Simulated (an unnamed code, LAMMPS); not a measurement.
# Hybrid functionals on liquid (K,Li)2CO3 at 1100 K (180 atoms), part 4 of 4

Aim: see how levels and forces of liquid (K,Li)2CO3 at 1100 K (180 atoms) change from semilocal to hybrid functionals, and at what cost.

unnamed code; Kohn-Sham DFT, PBE, PAW (set soft_2), plane waves.

The cell: 30 C, 90 O, 23 K and 37 Li. The starting topology of bonds comes from the classical model. Sampling is at Γ alone, for a cell whose shortest periodic width is 14 Å.

So far. Step 10 (Functional B3LYP): Forces differ from the reference by 325 meV/Å r.m.s., 13 % of their size; the pressure by -1.9 GPa and the gap by +1.9 eV. It took 71 s and 20 cycles; the reference's time can't be set against it, since the two runs asked for unlike analyses. Step 11 (Other settings): Forces differ from the reference by 0.01 meV/Å r.m.s., 4.0e-4 % of their size.

## (13) What the reference run shows

The comparisons rest on this run, so its electronic structure is set out here.

Length of the force by element:

| element | coordination | atoms | mean length of the force (eV/Å) | spread | least | most |
| --- | --- | --- | --- | --- | --- | --- |
| C | all | 30 | 4.99 | 2.38 | 1.39 | 11.7 |
| K | all | 23 | 0.676 | 0.389 | 0.142 | 1.48 |
| Li | all | 37 | 0.683 | 0.301 | 0.206 | 1.36 |
| O | all | 90 | 4.25 | 2.95 | 0.774 | 14.2 |

Löwdin charges by element (they lack the spilled electrons, 0.051 e an atom on average):

| element | coordination | atoms | mean charge (e) | spread | least | most |
| --- | --- | --- | --- | --- | --- | --- |
| C | all | 30 | 0.646 | 0.0271 | 0.584 | 0.697 |
| K | all | 23 | 0.850 | 0.015 | 0.828 | 0.882 |
| Li | all | 37 | 0.775 | 0.0119 | 0.756 | 0.802 |
| O | all | 90 | -0.649 | 0.0484 | -0.754 | -0.538 |

Density of states as counts of states in windows of 1 eV (from the Fermi level), total and the larger projections:

| from (eV) | to (eV) | total | O p | C p | O s | K p |
| --- | --- | --- | --- | --- | --- | --- |
| -18 | -17 | 2.1 | 0.1 | 0.5 | 1.4 | 0.0 |
| -17 | -15 | 0.0 | 0.0 | 0.0 | 0.0 | 0.0 |
| -15 | -14 | 46.7 | 0.2 | 0.1 | 0.0 | 46.2 |
| -14 | -13 | 66.8 | 0.7 | 0.1 | 0.1 | 65.7 |
| -13 | -12 | 24.5 | 0.4 | 0.1 | 0.0 | 23.9 |
| -12 | -10 | 0.0 | 0.0 | 0.0 | 0.0 | 0.0 |
| -10 | -9 | 7.1 | 3.9 | 0.1 | 1.9 | 0.0 |
| -9 | -8 | 45.4 | 25.7 | 1.6 | 11.8 | 0.3 |
| -8 | -7 | 87.2 | 54.4 | 17.6 | 11.1 | 0.4 |
| -7 | -6 | 94.1 | 59.9 | 20.1 | 11.1 | 0.4 |
| -6 | -5 | 6.2 | 4.0 | 1.2 | 0.8 | 0.0 |
| -5 | -4 | 4.1 | 3.8 | 0.0 | 0.0 | 0.0 |
| -4 | -3 | 88.4 | 83.9 | 0.3 | 0.3 | 0.2 |
| -3 | -2 | 121.2 | 116.5 | 0.4 | 0.3 | 0.2 |
| -2 | -1 | 53.1 | 51.6 | 0.1 | 0.1 | 0.1 |
| -1 | 0 | 32.5 | 31.8 | 0.0 | 0.1 | 0.0 |
| 0 | 1 | 0.7 | 0.7 | 0.0 | 0.0 | 0.0 |
| 1 | 2 | 1.5 | 0.1 | 0.1 | 0.2 | 0.0 |
| 2 | 3 | 12.0 | 2.0 | 1.9 | 0.7 | 0.0 |
| 3 | 4 | 28.7 | 5.4 | 5.3 | 1.3 | 0.1 |
| 4 | 5 | 57.2 | 10.7 | 11.5 | 1.5 | 0.1 |

The curve was stored every 0.100 eV, coarse against its broadening of 0.08 eV, so these counts are rough.

With fixed occupations the program's Fermi level is the highest filled level; weight inside the gap is the broadening of levels at its edges.

Between -26 and -18 eV lie 178 more states.

The stored curve holds about 858 of the 978 electrons; the rest, give or take the few that broadening carries across the Fermi level, lie in deeper levels below its range.

The levels nearest the highest filled one (over half full), pooled over k-points and spins:

| level less the highest filled one (eV) | occupation |
| --- | --- |
| -0.472 | 2 |
| -0.461 | 2 |
| -0.451 | 2 |
| -0.121 | 2 |
| -0.0954 | 2 |
| 0 | 2 |
| 1.99 | 0 |
| 2.51 | 0 |
| 2.57 | 0 |
| 2.66 | 0 |
| 2.77 | 0 |
| 2.91 | 0 |

Electrostatic potential energy in the bc plane at fractional x = 0.050, with atoms of O and C and K and Li within 0.2 Å of it. With pseudopotentials it is smooth inside the atoms' cores, unlike the true potential.

Ten even steps from '0' (-34 eV) to '9' (8 eV), each cell a mean:
```
999999999999852368998411589999999999999
999999997314887789998877899999999999999
999999996001799999999999999999999999999
888889997302689999999999999999999999999
522378987100489999999999988888999999998
100048898744688889999999988778999999987
411268999998898888999999998889999999987
877889999999998889999999999999999999999
999999999999988889999999999999999999999
964589999999988899999999977899999999899
710069998899999999999999831499999975468
964589854589999999999999986899999862148
999998620279999878899999999988999987689
999998865789987201689999999988899866899
999998888999755000478999999998899733899
999887888999988766768999999999999988999
998632257899999999999888999999999999999
987400016889999999998645899999999999999
988621147889999999988645799999998888899
888877788899999999999888999999987522478
899998899999999999999999999999986100058
999999999999999999999999999999987411368
999999999999998899999888999999998877889
999999999999864578998533789999999999999
```
Columns run along b (13.8 Å; values clipped at the 3rd and 97th percentile), rows up along c (13.8 Å). Atoms in or near the plane, at fractional coordinates: O at (0.06, 0.56), C at (0.27, 0.81), O at (0.26, 0.90), C at (0.42, 0.40), K at (0.14, 0.26), K at (0.05, 0.76), Li at (0.92, 0.52), Li at (0.21, 0.48), Li at (0.58, 0.98).

Valence density in the bc plane at fractional x = 0.050, with atoms of O and C and K and Li within 0.2 Å of it. It is the smooth field of the valence electrons, not physical close to the nuclei.

Ten steps, logarithmic in the rise over the least value, from '0' (0.0 e/Å³) to '9' (5.8 e/Å³), each cell a mean:
```
100000012343258720111699400000000011222
100000136897522100111132000000111112333
100000136998531000010000000000111112222
223210125787531000000000000110011000111
577642124677642000000000012331000000012
799863113567642100000000123442100000014
688752001245532100000000012321000000013
234320000112211000000000000100000000001
123321000000000001111000122210000000001
467752100000000000111012456531000000012
689963110000000111100013588742111126743
467742146400011333210012456542111149972
122211289821123455421001122322111234421
000000134323455676532100001111113566421
000000000124676777665310000000024687531
000123221113454455665310000000012455321
002467753101121112333211000000000111111
113689974100000000011465111000000001111
002578863100000000000465111000000123211
000134321000000000001111111000013577641
000000000000001001233211222100025799852
000000000000122112354321222110014688741
000000000001122212344321111100001233310
000000000011136521122577200000000000100
```
Columns run along b (13.8 Å), rows up along c (13.8 Å). Atoms in or near the plane, at fractional coordinates: O at (0.06, 0.56), C at (0.27, 0.81), O at (0.26, 0.90), C at (0.42, 0.40), K at (0.14, 0.26), K at (0.05, 0.76), Li at (0.92, 0.52), Li at (0.21, 0.48), Li at (0.58, 0.98).

Mean Löwdin charges: C +0.65, K +0.85, Li +0.78, O -0.65 e (they miss 0.94 % of the electrons, so they add up to more than the cell's charge).

## (14) Structure statistics

These statistics describe the geometry on which the runs were made.

Density 1.85 g/cm³, 14.74 Å³ an atom.

Pair distribution functions g(r), in bins of 0.2 Å:

| r (Å) | total | O-O | O-Li | O-C | O-K | Li-Li | Li-C |
| --- | --- | --- | --- | --- | --- | --- | --- |
| 1.10 | 0.53 | 0.00 | 0.00 | 3.14 | 0.00 | 0.00 | 0.00 |
| 1.30 | 3.11 | 0.00 | 0.00 | 18.65 | 0.00 | 0.00 | 0.00 |
| 1.50 | 0.03 | 0.00 | 0.00 | 0.19 | 0.00 | 0.00 | 0.00 |
| 1.70 | 0.00 | 0.00 | 0.00 | 0.00 | 0.00 | 0.00 | 0.00 |
| 1.90 | 0.61 | 0.20 | 2.74 | 0.00 | 0.00 | 0.00 | 0.00 |
| 2.10 | 1.73 | 2.65 | 5.13 | 0.00 | 0.00 | 0.00 | 0.21 |
| 2.30 | 1.15 | 2.04 | 1.94 | 0.00 | 0.00 | 0.00 | 3.55 |
| 2.50 | 0.61 | 0.04 | 1.10 | 0.00 | 1.21 | 0.26 | 3.07 |
| 2.70 | 0.71 | 0.35 | 0.87 | 0.00 | 1.61 | 1.03 | 2.61 |
| 2.90 | 0.89 | 0.55 | 0.61 | 0.19 | 2.40 | 2.40 | 1.49 |
| 3.10 | 0.97 | 0.81 | 0.73 | 0.31 | 1.58 | 1.31 | 2.58 |
| 3.30 | 1.00 | 1.17 | 0.57 | 0.52 | 1.28 | 1.40 | 1.57 |
| 3.50 | 0.93 | 0.86 | 0.81 | 0.67 | 1.17 | 1.40 | 0.55 |
| 3.70 | 1.12 | 1.07 | 1.33 | 1.19 | 0.74 | 0.92 | 0.28 |
| 3.90 | 1.24 | 1.35 | 1.04 | 1.79 | 0.91 | 1.21 | 0.37 |
| 4.10 | 1.03 | 0.98 | 0.98 | 1.21 | 1.06 | 1.18 | 0.29 |
| 4.30 | 0.91 | 0.63 | 0.81 | 1.52 | 0.99 | 0.50 | 0.26 |
| 4.50 | 0.97 | 0.95 | 0.75 | 1.06 | 0.93 | 1.45 | 0.42 |
| 4.70 | 1.04 | 1.06 | 0.76 | 1.07 | 1.62 | 0.64 | 0.73 |
| 4.90 | 1.04 | 1.27 | 0.73 | 1.16 | 1.02 | 0.84 | 1.10 |
| 5.10 | 0.96 | 1.19 | 1.06 | 0.78 | 0.62 | 0.77 | 0.92 |
| 5.30 | 0.96 | 0.91 | 1.06 | 0.93 | 1.02 | 1.10 | 0.95 |
| 5.50 | 0.98 | 1.11 | 0.94 | 1.03 | 0.96 | 0.72 | 1.07 |
| 5.70 | 0.95 | 1.01 | 1.00 | 1.01 | 0.68 | 0.95 | 1.19 |
| 5.90 | 1.03 | 0.95 | 0.97 | 1.16 | 0.97 | 1.32 | 1.28 |
| 6.10 | 0.93 | 0.82 | 1.11 | 0.95 | 0.73 | 1.07 | 1.15 |
| 6.30 | 1.06 | 1.00 | 1.13 | 1.03 | 1.26 | 0.69 | 1.06 |
| 6.50 | 1.07 | 1.02 | 1.07 | 1.03 | 1.00 | 1.02 | 1.18 |

The surroundings of O24, whose charge lies farthest from its element's mean, nearest first, numbered as they follow in the input and with coordinates relative to it.

| atom | x | y | z | distance (Å) | Löwdin charge (e) | Fx | Fy | Fz (eV/Å) |
| --- | --- | --- | --- | --- | --- | --- | --- | --- |
| O24 | 0.00 | 0.00 | 0.00 | 0.00 | -0.54 | 2.29 | 6.21 | 6.47 |
| C21 | 0.07 | -0.93 | -0.70 | 1.17 | 0.64 | -5.18 | -3.83 | -5.02 |
| Li178 | -1.91 | 0.28 | -0.65 | 2.04 | 0.76 | -0.36 | -0.01 | -0.12 |
| O23 | -1.02 | -1.29 | -1.27 | 2.08 | -0.73 | -5.14 | -0.72 | -1.52 |
| O22 | 0.95 | -1.59 | -1.22 | 2.22 | -0.65 | 8.70 | -2.29 | -0.58 |
| Li174 | 2.06 | 0.07 | -0.83 | 2.23 | 0.78 | 0.33 | 0.69 | -0.04 |
| O62 | -1.43 | 2.24 | -0.68 | 2.75 | -0.61 | 1.06 | 0.18 | 1.60 |
| O112 | 2.83 | 0.91 | 0.90 | 3.11 | -0.57 | -5.23 | 7.48 | -3.16 |
| Li152 | 0.24 | 2.52 | -1.94 | 3.19 | 0.76 | 0.22 | -0.49 | 0.74 |
| K132 | 0.72 | 0.50 | 3.16 | 3.28 | 0.85 | 0.18 | 0.14 | -0.43 |

## (15) Outcome

| Quantity | Value |
| --- | --- |
| free energy per atom | -564.4534 eV/atom |
| pressure | 5.39 GPa |
| r.m.s. force component | 2.494 eV/Å |
| gap (highest filled to lowest empty level) | 1.988 eV |
| wall time of the 9 DFT runs | 4.5 min |

In order of size, the gap is 1.81 eV (LDA), 1.99 eV (PBE), 2.00 eV (PBEsol), 2.48 eV (r2SCAN), 3.56 eV (HSE06), 3.84 eV (B3LYP) and 4.33 eV (PBE0). Among the changes of functional, dispersion, potentials or spin set against this reference that can be judged, functional PBE0 moves the forces most, by 423 meV/Å r.m.s. (17 %). Left aside here: functional HSE06, support functions (427 meV/Å). The gap changes by +1.57 eV with HSE06.

Between filled and empty levels lie 1.99 eV (at Γ alone); a semilocal functional tends to put such gaps too low. In a disordered cell it changes from sample to sample and from frame to frame.

Caveats: The force components of 2.5 eV/Å r.m.s. come partly from thermal motion and partly from the difference between the classical potential and DFT. The pressure of 5.4 GPa is that of one thermal frame, in which the classical model's bond lengths enter as well as the volume, without the kinetic term.

Measured cost of this study's runs, whether or not they are used above (K23Li37C30O90, 180 atoms), on shared hosts:

| program | run | level | k-mesh | cutoff | hardware | runs | wall time |
| --- | --- | --- | --- | --- | --- | --- | --- |
| unnamed code | SCF and DOS | PBE | 1×1×1 | 420 eV | 1 × NVIDIA H100 80GB HBM3 with 10 threads of AMD EPYC 7R13 (Zen 3) | 2 | 4.6 to 4.7 s each |
| unnamed code | SCF and DOS | HSE06 | 1×1×1 | 420 eV | 1 × NVIDIA H100 80GB HBM3 with 10 threads of AMD EPYC 7R13 (Zen 3) | 1 | 69 s |
| unnamed code | SCF and DOS | r2SCAN | 1×1×1 | 500 eV | 1 × NVIDIA H100 80GB HBM3 with 10 threads of AMD EPYC 7R13 (Zen 3) | 1 | 5.8 s |
| unnamed code | SCF and DOS | LDA | 1×1×1 | 420 eV | 1 × NVIDIA H100 80GB HBM3 with 10 threads of AMD EPYC 7R13 (Zen 3) | 1 | 4.4 s |
| unnamed code | SCF and DOS | HSE06, medium-accuracy support functions | 1×1×1 | 464 eV | 1 × NVIDIA H100 80GB HBM3 with 10 threads of AMD EPYC 7R13 (Zen 3) | 1 | 28 s |
| unnamed code | SCF and DOS | PBE0 | 1×1×1 | 420 eV | 1 × NVIDIA H100 80GB HBM3 with 10 threads of AMD EPYC 7R13 (Zen 3) | 1 | 77 s |
| unnamed code | SCF and DOS | PBEsol | 1×1×1 | 420 eV | 1 × NVIDIA H100 80GB HBM3 with 10 threads of AMD EPYC 7R13 (Zen 3) | 1 | 4.1 s |
| unnamed code | SCF and DOS | B3LYP | 1×1×1 | 420 eV | 1 × NVIDIA H100 80GB HBM3 with 10 threads of AMD EPYC 7R13 (Zen 3) | 1 | 71 s |

[Logs are printed without paths, hosts, clocks, repeated set-up lines and the standing remarks that a program may print on its own settings, such as how far it seeks lower states.]

[Hosts, paths, dates, database ids (printed as entryN), source tags and the programs' standing remarks are cut or masked in the printed files.]
